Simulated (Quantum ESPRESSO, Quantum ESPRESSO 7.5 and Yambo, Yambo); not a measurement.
# PbF2 (1T monolayer): a self-consistent loop beyond G0W0, cycle by cycle

Wanted: G0W0 and self-consistent gaps of PbF2 (1T monolayer).

Calculated with Quantum ESPRESSO 7.5 and Yambo 5.3.0; PBE and many-body steps on it, plane waves.

Most raw output is cut from this account.

## (1) The structure

The cell holds 3 atoms: 1 Pb and 2 F. Cell: a = 3.702 Å, b = 3.702 Å, c = 14.000 Å, α = 90.0°, β = 90.0°, γ = 120.0°. Vacuum lies along c.

Structure file:

```cif
data_structure
_symmetry_space_group_name_H-M 'P 1'
_symmetry_Int_Tables_number 1
_cell_length_a 3.7023
_cell_length_b 3.7023
_cell_length_c 14.0000
_cell_angle_alpha 90.000
_cell_angle_beta 90.000
_cell_angle_gamma 120.000
_cell_volume 166.19
loop_
_atom_site_label
_atom_site_type_symbol
_atom_site_fract_x
_atom_site_fract_y
_atom_site_fract_z
_atom_site_occupancy
Pb1 Pb 0.00000 0.00000 0.50000 1
F2 F 0.33333 0.66667 0.58623 1
F3 F 0.66667 0.33333 0.41377 1
```

The structure was relaxed with PBE. The runs that relaxed it are not among those shown. Spin-orbit coupling is left out unless a step names it.

## (2) Empty states on the mesh, 6×6×1 mesh, 65 bands

This step: Quantum ESPRESSO 7.5; DFT, PBE, plane waves, norm-conserving pseudopotentials.

The sums over transitions need many empty states on a uniform mesh; this step solves for them.

File pw.in:

```
&control
  calculation = 'nscf'
  prefix = 'x'
  outdir = 'o'
  pseudo_dir = 'pseudo'
/
&system
  ibrav = 0
  nat = 3
  ntyp = 2
  ecutwfc = 76.0
  nbnd = 65
  force_symmorphic = .true.
/
&electrons
  conv_thr = 1e-9
  electron_maxstep = 80
  diago_full_acc = .true.
  diago_thr_init = 5e-6
/
ATOMIC_SPECIES
  Pb 207.2 Pb.upf
  F 18.998 F.upf
CELL_PARAMETERS angstrom
  3.7022649033 0.0000000002 0.0000000000
  -1.8511324518 3.2062554577 0.0000000000
  0.0000000000 0.0000000000 14.0000000000
ATOMIC_POSITIONS crystal
  Pb 0.0000000000 0.0000000000 0.5000000000
  F 0.3333333333 0.6666666667 0.5862278825
  F 0.6666666667 0.3333333333 0.4137721175
K_POINTS automatic
  6 6 1 0 0 0
```

On the command line:

```sh
$ OMP_NUM_THREADS=1 mpirun -n 4 pw.x -nk 4 -in pw.in > pw.out
```

The job ended after 11 s (4 MPI ranks of Arm Neoverse V2, shared host; peak memory 0.6 GiB; 43 s of CPU time).

Numbers from this step:

- gap: 3.500 eV
- k of the valence top: 0.3333, 0.3333, 0
- k of the conduction bottom: 0, 0, 0
- least direct gap: 4.398 eV
- k points computed: 7
- lowest point of the top converged band, above the valence top: 26.35 eV

On this mesh the gap is 3.500 eV.

The density comes from a self-consistent run that is not shown.

## (3) Conversion and set-up

This step: Yambo 5.3.0; conversion and set-up on PBE, plane waves, norm-conserving pseudopotentials.

The states are converted to the many-body program's format and the q mesh is built.

On the command line:

```sh
$ (cd o/x.save; p2y > p2y.log; mv SAVE ../..); yambo > setup.log
```

## (4) G0W0

G0W0 replaces the xc potential by the self-energy, built once from these orbitals. Only a window of levels is corrected, while the sums run over the empty bands that the input names.

This step: G0W0 on PBE, plane waves, norm-conserving pseudopotentials.

File gw1.in:

```
HF_and_locXC
gw0
dyson
ppa
em1d
rim_cut
rim_w
RandQpts= 3000000
RandGvec= 100 RL
CUTGeo= "slab z"
RandGvecW= 9 RL
EXXRLvcs= 76 Ry
VXCRLvcs= 304 Ry
Chimod= "HARTREE"
% BndsRnXp
 1 | 65 |
%
NGsBlkXp= 5.5 Ry
% LongDrXp
 1 | 1 | 0 |
%
% GbndRnge
 1 | 65 |
%
DysSolver= "n"
ExtendOut
PPAPntXp= 27.21138 eV
% QPkrange
 1 | 7 | 12 | 23 |
%
```

On the command line:

```sh
$ OMP_NUM_THREADS=1 mpirun -n 4 yambo -F gw1.in -J gw1 -C gw1 > gw1.log
```

Numbers from this step:

```
G0W0 gap on the mesh                         : 6.214 eV
starting gap on the mesh                     : 3.500 eV
k of the valence top                         : 0.3333, 0.3333, 0
k of the conduction bottom                   : 0, 0, 0
least direct G0W0 gap on the computed points : 7.376 eV
Z at the valence top                         : 0.8021
Z at the conduction bottom                   : 0.8745
```

The gap on the mesh goes from 3.50 eV to 6.21 eV, a correction of +2.71 eV.

## (5) evGW0, cycle 1

This step: evGW0 on PBE, plane waves, norm-conserving pseudopotentials.

gw2.in, as its differences from gw1.in of step 4:

```diff
@@ -30 +30,2 @@
 %
+GfnQPdb= "E < ./gw1/ndb.QP"
```

On the command line:

```sh
$ OMP_NUM_THREADS=1 mpirun -n 4 yambo -F gw2.in -J gw2,gw1_W -C gw2 > gw2.log
```

This step gave:

- quasiparticle gap on the mesh: 6.482 eV
- gap of the density functional on the mesh: 3.500 eV
- k of the valence top: 0.3333, 0.3333, 0
- k of the conduction bottom: 0, 0, 0
- least direct quasiparticle gap on the computed points: 7.672 eV
- Z at the valence top: 0.8096
- Z at the conduction bottom: 0.8977

Against G0W0 in Yambo (6×6×1 mesh, 65 bands, screening to 74.8 eV, Godby-Needs plasmon pole), the gap moves by +0.268 eV.

The program's own table gives 6.760 eV, which is too large where the input levels are shifted: this version takes Σc at the unshifted level E₀, yet steps from the shifted one. The value above is the Newton step from E₀, E₀ + Z(Σc + Σx − Vxc), rebuilt from the printed columns.

## (6) evGW0, cycle 2

The corrected levels of the last cycle go back in.

gw3.in, as its differences from gw2.in of step 5:

```diff
@@ -30,2 +30,2 @@
 %
-GfnQPdb= "E < ./gw1/ndb.QP"
+GfnQPdb= "E < ./gw2_fix/ndb.QP"
```

On the command line:

```sh
$ OMP_NUM_THREADS=1 mpirun -n 4 yambo -F gw3.in -J gw3,gw1_W -C gw3 > gw3.log
```

This step gave:

| Item | Value |
| --- | --- |
| quasiparticle gap on the mesh | 6.509 eV |
| gap of the density functional on the mesh | 3.500 eV |
| k of the valence top | 0.3333, 0.3333, 0 |
| k of the conduction bottom | 0, 0, 0 |
| least direct quasiparticle gap on the computed points | 7.701 eV |

Against the cycle before, the gap moves by +0.027 eV.

The program's own table gives 6.809 eV, which is too large where the input levels are shifted: this version takes Σc at the unshifted level E₀, yet steps from the shifted one. The value above is the Newton step from E₀, E₀ + Z(Σc + Σx − Vxc), rebuilt from the printed columns.

## (7) evGW0, cycle 3

gw4.in, as its differences from gw3.in of step 6:

```diff
@@ -30,2 +30,2 @@
 %
-GfnQPdb= "E < ./gw2_fix/ndb.QP"
+GfnQPdb= "E < ./gw3_fix/ndb.QP"
```

On the command line:

```sh
$ OMP_NUM_THREADS=1 mpirun -n 4 yambo -F gw4.in -J gw4,gw1_W -C gw4 > gw4.log
```

Numbers from this step:

```
quasiparticle gap on the mesh                         : 6.513 eV
gap of the density functional on the mesh             : 3.500 eV
k of the valence top                                  : 0.3333, 0.3333, 0
k of the conduction bottom                            : 0, 0, 0
least direct quasiparticle gap on the computed points : 7.704 eV
```

Against the cycle before, the gap moves by +0.003 eV.

The program's own table gives 6.814 eV, which is too large where the input levels are shifted: this version takes Σc at the unshifted level E₀, yet steps from the shifted one. The value above is the Newton step from E₀, E₀ + Z(Σc + Σx − Vxc), rebuilt from the printed columns.

## (8) evGW, cycle 1

This step: evGW on PBE, plane waves, norm-conserving pseudopotentials.

gw5.in, as its differences from gw4.in of step 7:

```diff
@@ -30,2 +30,3 @@
 %
-GfnQPdb= "E < ./gw3_fix/ndb.QP"
+GfnQPdb= "E < ./gw1/ndb.QP"
+XfnQPdb= "E < ./gw1/ndb.QP"
```

On the command line:

```sh
$ OMP_NUM_THREADS=1 mpirun -n 4 yambo -F gw5.in -J gw5 -C gw5 > gw5.log
```

Numbers from this step:

```
quasiparticle gap on the mesh                         : 7.031 eV
gap of the density functional on the mesh             : 3.500 eV
k of the valence top                                  : 0.3333, 0.3333, 0
k of the conduction bottom                            : 0, 0, 0
least direct quasiparticle gap on the computed points : 8.207 eV
```

Against G0W0 in Yambo (6×6×1 mesh, 65 bands, screening to 74.8 eV, Godby-Needs plasmon pole), the gap moves by +0.816 eV.

The program's own table gives 7.255 eV, which is too large where the input levels are shifted: this version takes Σc at the unshifted level E₀, yet steps from the shifted one. The value above is the Newton step from E₀, E₀ + Z(Σc + Σx − Vxc), rebuilt from the printed columns.

## (9) evGW, cycle 2

gw6.in, as its differences from gw5.in of step 8:

```diff
@@ -30,3 +30,3 @@
 %
-GfnQPdb= "E < ./gw1/ndb.QP"
-XfnQPdb= "E < ./gw1/ndb.QP"
+GfnQPdb= "E < ./gw5_fix/ndb.QP"
+XfnQPdb= "E < ./gw5_fix/ndb.QP"
```

On the command line:

```sh
$ OMP_NUM_THREADS=1 mpirun -n 4 yambo -F gw6.in -J gw6 -C gw6 > gw6.log
```

Numbers from this step:

```yaml
quasiparticle_gap_on_the_mesh: 7.239 eV
gap_of_the_density_functional_on_the_mesh: 3.500 eV
k_of_the_valence_top: 0.3333, 0.3333, 0
k_of_the_conduction_bottom: 0, 0, 0
least_direct_quasiparticle_gap_on_the_computed_points: 8.414 eV
```

Against the cycle before, the gap moves by +0.208 eV.

The program's own table gives 7.501 eV, which is too large where the input levels are shifted: this version takes Σc at the unshifted level E₀, yet steps from the shifted one. The value above is the Newton step from E₀, E₀ + Z(Σc + Σx − Vxc), rebuilt from the printed columns.

## (10) evGW, cycle 3

gw7.in, as its differences from gw6.in of step 9:

```diff
@@ -30,3 +30,3 @@
 %
-GfnQPdb= "E < ./gw5_fix/ndb.QP"
-XfnQPdb= "E < ./gw5_fix/ndb.QP"
+GfnQPdb= "E < ./gw6_fix/ndb.QP"
+XfnQPdb= "E < ./gw6_fix/ndb.QP"
```

On the command line:

```sh
$ OMP_NUM_THREADS=1 mpirun -n 4 yambo -F gw7.in -J gw7 -C gw7 > gw7.log
```

Numbers from this step:

- quasiparticle gap on the mesh: 7.291 eV
- gap of the density functional on the mesh: 3.500 eV
- k of the valence top: 0.3333, 0.3333, 0
- k of the conduction bottom: 0, 0, 0
- least direct quasiparticle gap on the computed points: 8.465 eV

Against the cycle before, the gap moves by +0.052 eV.

The program's own table gives 7.562 eV, which is too large where the input levels are shifted: this version takes Σc at the unshifted level E₀, yet steps from the shifted one. The value above is the Newton step from E₀, E₀ + Z(Σc + Σx − Vxc), rebuilt from the printed columns.

## (11) evGW, cycle 4

gw8.in, as its differences from gw7.in of step 10:

```diff
@@ -30,3 +30,3 @@
 %
-GfnQPdb= "E < ./gw6_fix/ndb.QP"
-XfnQPdb= "E < ./gw6_fix/ndb.QP"
+GfnQPdb= "E < ./gw7_fix/ndb.QP"
+XfnQPdb= "E < ./gw7_fix/ndb.QP"
```

On the command line:

```sh
$ OMP_NUM_THREADS=1 mpirun -n 4 yambo -F gw8.in -J gw8 -C gw8 > gw8.log
```

Numbers from this step:

- quasiparticle gap on the mesh: 7.303 eV
- gap of the density functional on the mesh: 3.500 eV
- k of the valence top: 0.3333, 0.3333, 0
- k of the conduction bottom: 0, 0, 0
- least direct quasiparticle gap on the computed points: 8.477 eV

Against the cycle before, the gap moves by +0.013 eV.

The program's own table gives 7.576 eV, which is too large where the input levels are shifted: this version takes Σc at the unshifted level E₀, yet steps from the shifted one. The value above is the Newton step from E₀, E₀ + Z(Σc + Σx − Vxc), rebuilt from the printed columns.

## (12) evGW, cycle 5

gw9.in, as its differences from gw8.in of step 11:

```diff
@@ -30,3 +30,3 @@
 %
-GfnQPdb= "E < ./gw7_fix/ndb.QP"
-XfnQPdb= "E < ./gw7_fix/ndb.QP"
+GfnQPdb= "E < ./gw8_fix/ndb.QP"
+XfnQPdb= "E < ./gw8_fix/ndb.QP"
```

On the command line:

```sh
$ OMP_NUM_THREADS=1 mpirun -n 4 yambo -F gw9.in -J gw9 -C gw9 > gw9.log
```

Numbers from this step:

```
quasiparticle gap on the mesh                         : 7.306 eV
gap of the density functional on the mesh             : 3.500 eV
k of the valence top                                  : 0.3333, 0.3333, 0
k of the conduction bottom                            : 0, 0, 0
least direct quasiparticle gap on the computed points : 8.480 eV
```

Against the cycle before, the gap moves by +0.003 eV.

The program's own table gives 7.580 eV, which is too large where the input levels are shifted: this version takes Σc at the unshifted level E₀, yet steps from the shifted one. The value above is the Newton step from E₀, E₀ + Z(Σc + Σx − Vxc), rebuilt from the printed columns.

## (13) The runs together

```
           run   mesh  bands  screening cutoff (eV)  DFT gap (eV)  gap on the mesh (eV)  direct (eV)
          G0W0  6×6×1     65                   74.8         3.500                 6.214        7.376
evGW0, cycle 1  6×6×1     65                   74.8         3.500                 6.482        7.672
evGW0, cycle 2  6×6×1     65                   74.8         3.500                 6.509        7.701
evGW0, cycle 3  6×6×1     65                   74.8         3.500                 6.513        7.704
 evGW, cycle 1  6×6×1     65                   74.8         3.500                 7.031        8.207
 evGW, cycle 2  6×6×1     65                   74.8         3.500                 7.239        8.414
 evGW, cycle 3  6×6×1     65                   74.8         3.500                 7.291        8.465
 evGW, cycle 4  6×6×1     65                   74.8         3.500                 7.303        8.477
 evGW, cycle 5  6×6×1     65                   74.8         3.500                 7.306        8.480
```

## (14) Summary of results

* G0W0: 6.214 eV
* evGW0, cycle 1: 6.482 eV
* evGW0, cycle 2: 6.509 eV
* evGW0, cycle 3: 6.513 eV
* evGW, cycle 1: 7.031 eV
* evGW, cycle 2: 7.239 eV
* evGW, cycle 3: 7.291 eV
* evGW, cycle 4: 7.303 eV
* evGW, cycle 5: 7.306 eV
* known limits: not at the basis limit; no spin-orbit coupling

evGW0 ends at 6.51 eV, +0.30 eV from G0W0, after 3 cycles; the last moved the gap by 0.003 eV. evGW ends at 7.31 eV, +1.09 eV from G0W0, after 5 cycles; the last moved the gap by 0.003 eV. Bands and cutoff are finite, so the gap is not at the basis limit. The miss can reach some tenths of an eV and take either sign; the mesh is an error of its own. Where an edge is built on 6p states of lead, bismuth or thallium, scalar-relativistic gaps usually stand too wide, by a few tenths to over one eV. The many-body steps are scalar-relativistic: spin-orbit coupling is not in them.

[Paths, hosts, dates, memory and timing lines, banners, echoed tables and standing remarks are left out of the program output.]

[Logs are printed without paths, hosts, clocks, repeated set-up lines and the standing remarks that a program may print on its own settings, such as how far it seeks lower states.]

[Runs of the session that timed out or met a known fault of the program may be left out.]

[Hosts, paths, dates, database ids (printed as entryN), source tags and the programs' standing remarks are cut or masked in the printed files.]
